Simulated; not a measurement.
# linear Cu chain under tension and compression, part 3 of 3

Wanted: energy, moment and open channels of the linear Cu chain from 12 % compression to 30 % stretch.

DFT PBE, plane waves, PAW; relaxation of a chain's period (the session's first sound run).

So far, conductance of the lead as this run defines it (G₀): step 3 (the chain at a fixed length, period over the relaxed period …) 1.38; step 7 (period over the relaxed period 1.04, k-mesh 1×1×34) 1.06; step 8 (period over the relaxed period 1.08, k-mesh 1×1×33) 1.03; step 9 (period over the relaxed period 1.13, k-mesh 1×1×31) 1.02; step 10 (period over the relaxed period 1.2, k-mesh 1×1×29) 1.01.

**11. The chain at a fixed length, period over the relaxed period 1.3, k-mesh 1×1×27**

Level of this step: DFT PBE, plane waves, PAW; channels and complex bands of a perfect chain.

The period is set to 1.3 times the relaxed one: longer bonds narrow the bands.

The cell differs from the one that the last finished run ended in (c 2.763 → 2.993 Å).

The input, input.yaml:

```yaml
crystal:
  lattice:
    - [7.5, 0.0, 0.0]
    - [0.0, 7.5, 0.0]
    - [0.0, 0.0, 2.9932950461]
  atoms:
    - { symbol: Cu, position: [0.5, 0.5, 0.0], spin: 0.5 }
magnetization:
  spin_polarized: true
kpoints:
  mp_grid: { grid: [1, 1, 27] }
scf:
  occupations: { method: fermi_dirac, width: 0.05 }
hamiltonian:
  xc: pbe
output:
  transmission:
    e_range: [-2, 2]
    de: 0.035
    kmesh: [1, 1]
    reduced_basis: true
    leads: [[0, 0]]
  stress: true
```

Command:

```
$ dft run input.yaml --threads 4 --pin off --max-ram 8192MiB --backend cpu --events-out ev --progress --plain --runs-dir out
```

Numbers of over 12 decimals in the logs are rounded to 6 here.

The log of the run:

```text
[...]
Crystal: 1 atoms, lattice volume = 168.373 Å³
Basis set: ecut = 420 eV, 3291 PW (Γ)
Bands: 14, of which v1, the nominal top of the filled ones, is band 10 counted from 1 (9 counted from 0)
Symmetry: 16 space group operations
[...]
k-points: 14 of 27
[...]
Starting moments: Σ|m| = 0.5 μB on 1 of 1 site
[...]
--- Transmission ---
  basis      : 497 plane waves across, 4 finite elements along
  points     : 1, standing for a mesh of 1 x 1
[...]
crystal 0  : Cu1, at the sites [0, 0], period 2.9933 Å: whole cells are its period
[...]
filled         : 35.9 meV over the level at which it is neutral
    channels       : 1.000000e0 up, 1.000000e0 down
[...]
[key lines of the parts left out:]
SCF converged after 17 iterations
Magnetization: 0.0000 μB (9.5000 up, 9.5000 down)
Free energy (F): -6622.647644 eV
Fermi energy:    -3.584931 eV
P = ⅓ Tr σ = -0.9808 GPa (-9.808 kbar)
```

It took 8.9 s on 4 threads of Intel Xeon 6975P-C (Granite Rapids), shared host; peak memory 0.46 GiB; 23 s of CPU time.

At the computed energy nearest the Fermi level there are 1 spin-up and 1 spin-down channels, and the thermal average gives 1.00 G₀. The change of length costs 0.542 eV a cell and leaves no moment.

Between step 3 and this run (period over the relaxed period 1.3 and k-mesh 1×1×27) the value for the conductance of the lead as this run defines it moves from 1.38 G₀ to 1.00 G₀ (-28 %).

**12. Comparing the runs**

Times are for 4 threads of Intel Xeon 6975P-C (Granite Rapids), shared host. The runs compared:

```csv
no.,period over the relaxed period,conductance of the lead as this run defines it (G₀),absolute moment (μB),energy at zero smearing less the lowest (eV),time,memory (GiB)
1,0.88,1.384,0.04488,0.3374,18 s,0.54
2,0.92,1.421,0.06657,0.1271,14 s,0.49
3,0.96,1.162,0.02202,0.02867,17 s,0.49
4,1,1.105,0,0,12 s,0.49
5,1.04,1.061,0,0.02216,12 s,0.49
6,1.08,1.031,0,0.07318,15 s,0.55
7,1.13,1.019,0,0.1650,13 s,0.54
8,1.2,1.006,0,0.3156,12 s,0.51
9,1.3,1.001,0,0.5417,8.9 s,0.46
```

**13. A varied input: output.transmission.temperature = 150.0**

This step: DFT PBE, plane waves, PAW; channels and complex bands of a perfect chain; changed: output.transmission.temperature = 150.0.

The atoms of the run at the relaxed period are kept and the input is varied, to see whether the result depends on it.

input.yaml, the sections that differ from step 11:

```yaml
crystal:
  lattice:
    - [7.5, 0.0, 0.0]
    - [0.0, 7.5, 0.0]
    - [0.0, 0.0, 2.3025346509]
  atoms:
    - { symbol: Cu, position: [0.5, 0.5, 0.0], spin: 0.5 }
kpoints:
  mp_grid: { grid: [1, 1, 35] }
output:
  transmission:
    e_range: [-2, 2]
    de: 0.035
    kmesh: [1, 1]
    reduced_basis: true
    leads: [[0, 0]]
    temperature: 150.0
  stress: true
# magnetization, scf, hamiltonian: as in step 11
```

The log of the run:

```text
[...]
Crystal: 1 atoms, lattice volume = 129.518 Å³
Basis set: ecut = 420 eV, 2527 PW (Γ)
Bands: 14, of which v1, the nominal top of the filled ones, is band 10 counted from 1 (9 counted from 0)
Symmetry: 16 space group operations
[...]
k-points: 18 of 35
[...]
Starting moments: Σ|m| = 0.5 μB on 1 of 1 site
[...]
SCF iter   1: F=—  HF=-6623.376063 eV  |F-HF|=—  |Δ(HF+E_count)|=         —  Δρ=3.03e-2 (↑3.03e-2 ↓2.02e-2)  dr2=1.96e0  dr2_m=4.95e-2  M=0.312 μB ∫|m|=0.340 μB  β_m=0.30  ethr=3.10e-3  ⟨swp⟩=4.8  Hψ=2796  notcnv=0
[...]
SCF iter  22: F=-6623.190119 eV  HF=-6623.190119 eV  |F-HF|=7.28e-11  |Δ(HF+E_count)|=  5.02e-10  Δρ=2.07e-7 (↑2.07e-7 ↓1.17e-7)  dr2=8.27e-11  dr2_m=2.54e-12  M=-0.000 μB ∫|m|=0.000 μB  ethr=1.00e-12  ⟨swp⟩=3.0  Hψ=1336  notcnv=0
SCF 1 converged in 22 iterations: F = -6623.190119 eV  dr2 = 8.27e-11
[...]
transmission: 6 of 36 steps passed
transmission: 9 of 36 steps passed
[...]
transmission: 36 of 36 steps passed
SCF converged after 22 iterations
Magnetization: -0.0001 μB (9.5000 up, 9.5000 down)
Absolute magnetization: 0.0001 μB (∫|ρ↑−ρ↓|, with the PAW one-centre terms)
[...]
Per-site moments (μB) at R_I (Å): [(-5.96210959947921e-5, 0.949796)]
Free energy (F): -6623.190119 eV
[...]
Internal energy: -6623.175420 eV  (E = F + TS)
E sigma→0 (E₀):  -6623.182770 eV
Entropy (-TS):   -0.014699 eV (-14.699 meV/atom)
Fermi energy:    -3.291430 eV
[...]
--- Stress (GPa, compression-positive) ---
       -0.103371       0.000000       0.000000
        0.000000      -0.103371       0.000000
        0.000000       0.000000      -0.014137
  P = ⅓ Tr σ = -0.0736 GPa (-0.736 kbar)
--- Band table (eV; the first three rows and the last of 36) ---
  k-point 0 ↑: bands = [... 6 lower, -4.1406, -4.1379, -3.3675, -3.3675, -0.1534, -0.1534, 1.4471, 2.7642]
  k-point 1 ↑: bands = [... 6 lower, -4.1376, -4.1350, -3.3882, -3.3882, -0.1185, -0.1185, 1.4692, 2.7867]
  k-point 2 ↑: bands = [... 6 lower, -4.1286, -4.1261, -3.4479, -3.4479, -0.0160, -0.0160, 1.5356, 2.8542]
  k-point 17 ↓: bands = [... 6 lower, -3.7706, -3.7702, -3.4311, 0.7485, 3.6522, 6.5778, 6.5778, 8.0113]
--- Transmission ---
  basis      : 497 plane waves across, 3 finite elements along
  points     : 1, standing for a mesh of 1 x 1
[...]
crystal 0  : Cu1, at the sites [0, 0], period 2.3025 Å: whole cells are its period
[...]
channels       : 1.000000e0 up, 1.000000e0 down
    conductance    : none, the energies end too early or step too widely for 150 K: set another output.transmission.e_range or a lower de, or, where they end at an eighth of basis.ecutwfc, a higher one
```

Run time: 12 s. Hardware: 4 threads; peak memory 0.46 GiB; 30 s of CPU time.

This step gave:

- energy at zero smearing: -6623.1828 eV

The open channels of the lead by energy, zero at the Fermi level:

```csv
energy (eV),spin up,spin down
-2.000,1,1
-1.895,1,1
-1.790,1,1
-1.685,3,3
-1.615,3,3
-1.510,3,3
-1.405,3,3
-1.300,3,3
-1.195,3,3
-1.090,3,3
-0.985,4,4
-0.915,4,4
-0.810,6,6
-0.705,6,6
-0.600,6,6
-0.495,6,6
-0.390,4,4
-0.285,4,4
-0.215,4,4
-0.110,3,3
-0.005,1,1
0.100,1,1
0.205,1,1
0.310,1,1
0.415,1,1
0.485,1,1
0.590,1,1
0.695,1,1
0.800,1,1
0.905,1,1
1.010,1,1
1.115,1,1
1.185,1,1
1.290,1,1
1.395,1,1
1.500,1,1
1.605,1,1
1.710,1,1
1.815,1,1
1.885,1,1
```

It took 12 s against 12 s for the run it varies; the program gives no conductance for this window, step and temperature, so that result is lost.

The channels at the energy nearest the Fermi level, spin up and channels at the energy nearest the Fermi level, spin down stay within 0.2 % plus 0.001 of the run it varies.

The starting moments have collapsed: the run ends non-magnetic.

**14. Results**

| Property | Result |
| --- | --- |
| relaxed cell length | 2.303 Å |
| conductance at period × 0.88 | 1.38 G₀ |
| conductance at period × 1.0 | 1.10 G₀ |
| conductance at period × 1.13 | 1.02 G₀ |
| conductance at period × 1.3 | 1.00 G₀ |
| absolute moment at period × 0.88 | 0.0449 μB |
| absolute moment at period × 1.0 | 0 μB |
| absolute moment at period × 1.3 | 0 μB |

**Reading.** Transport is coherent and elastic here: the atoms are frozen, so scattering by vibrations plays no part. One term of the program's error estimate for a conductance, of a junction or of the perfect wire, reaches 35 % in this session. Conductances of a perfect chain off the multiples of half a G0 come from band edges within the thermal window; the square box also splits pairs of bands that an isolated chain keeps degenerate, which moves such edges. The lead's cell of one atom keeps the chain straight and evenly spaced; a zigzag or dimerised form may lie lower.

[Logs are printed without paths, hosts, clocks, repeated set-up lines and the standing remarks that a program may print on its own settings, such as how far it seeks lower states.]

[Hosts, paths, dates, database ids (printed as entryN), source tags and the programs' standing remarks are cut or masked in the printed files.]
